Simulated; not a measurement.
## A ladder of settings on hcp Mg, size series (36 atoms)

The cell holds 36 atoms: 36 Mg. Cell: a = 9.627 Å, b = 9.627 Å, c = 10.422 Å, α = 90.0°, β = 90.0°, γ = 120.0°. It derives from Mg (hcp), repeated 3×3×2. hcp Mg (a = 3.209 A, c = 5.211 A), 3 x 3 x 2 conventional cells; every coordinate displaced by a Gaussian of 0.05 A.

- method: Kohn-Sham DFT, PBE, PAW (set soft_2), plane waves (and 4 further levels or steps)
- program: unnamed code
- settings of one run: cutoff 420 eV, 2×2×2 k-mesh, cold occupations, smearing width 0.15 eV
- cost: 9 runs, 5.9 min in all on 4 threads of Arm Neoverse V2, shared host (the runs of this entry)
- notes: 22 levels are partly filled, by over 2 % (on the run’s k-points), as in a metal. The geometry was built by rule, was displaced at random and isn’t relaxed at this level: its force components are 0.12 eV/Å r.m.s.
- free energy per atom: -1923.7608 eV/atom
- density: 1.737 g/cm³
- pressure: -0.2692 GPa
- r.m.s. force component: 0.1159 eV/Å
- wall time of the 9 DFT runs: 5.9 min

Tightening the reference moves its forces by 0.0048 % with a cutoff of 500 eV and 8.4 % with the k-mesh 3×3×3, so it isn't converged in k-sampling. Of the other numerical variants, Γ point alone (49 %) lies over 1 %. Accuracy low had no effect here: forces stay within 0.002 meV/Å and the energy within 0.002 meV/atom.

[Hosts, paths, dates, database ids (printed as entryN), source tags and the programs' standing remarks are cut or masked in the printed files.]
